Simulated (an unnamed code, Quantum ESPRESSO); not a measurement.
# Bi2Te3 quintuple layer, 1 layer: the upper vacuum level over the valence top of the mesh at a withheld member of a series

Method. Quantum ESPRESSO 7.5, PBE, GBRV ultrasoft. Cell and atoms are first relaxed; each strained cell is then held and the atoms relax in it. A periodic run with 15 Å of vacuum in the starting cell gives the vacuum levels, and bands follow along a path. The series steps biaxial strain.

```
biaxial strain  upper vacuum level over the valence top of the mesh (eV)
          -4 %                                                     5.119
          -3 %                                                     5.225
          -2 %                                                     5.328
          -1 %                                                     5.414
           0 %                                                     5.465
           1 %                                                     5.513
           2 %                                                     5.559
           3 %                                                     5.601
```

One more run was made and is withheld. What is the upper vacuum level over the valence top of the mesh at 4 %?

**Fit.** The rows at 2 % and 3 % give a slope of (5.601 − (5.559))/(3 − (2)) = 0.042, so a straight line gives 5.643 eV. A parabola through these and the row at 1 % gives 5.639 eV.

**The withheld run.** 5.641 eV. The line misses by +0.002 and the parabola by −0.002 eV. Both misses are under 5 % of the step from the nearer row.

Caveats: Semilocal gaps are too small; the 1×1 cell can't ripple over many cells under compression as a free sheet would. No spin-orbit coupling.

Wall times in the study that this comes from, which may hold more runs than are used here (PBE, Bi2Te3, 5 atoms), all on 4 MPI ranks of Arm Neoverse V2, shared host:

| program | run | k-mesh | cutoff | runs | wall time |
| --- | --- | --- | --- | --- | --- |
| Quantum ESPRESSO's pw.x | relaxation of atoms | 12×12×1 | 50 Ry | 9 | 72 s to 12 min each |
| Quantum ESPRESSO's pw.x | SCF | 12×12×1 | 40 Ry | 9 | 44 to 53 s each |
| Quantum ESPRESSO's pp.x | post-processing | – | – | 9 | 1 s each |
| Quantum ESPRESSO's pw.x | bands at fixed density | – | 40 Ry | 9 | 45 to 49 s each |

Each time is that of one step. Some steps read the files of earlier runs, which need not all be listed here.

[Logs are printed without paths, hosts, clocks, repeated set-up lines and the standing remarks that a program may print on its own settings, such as how far it seeks lower states.]
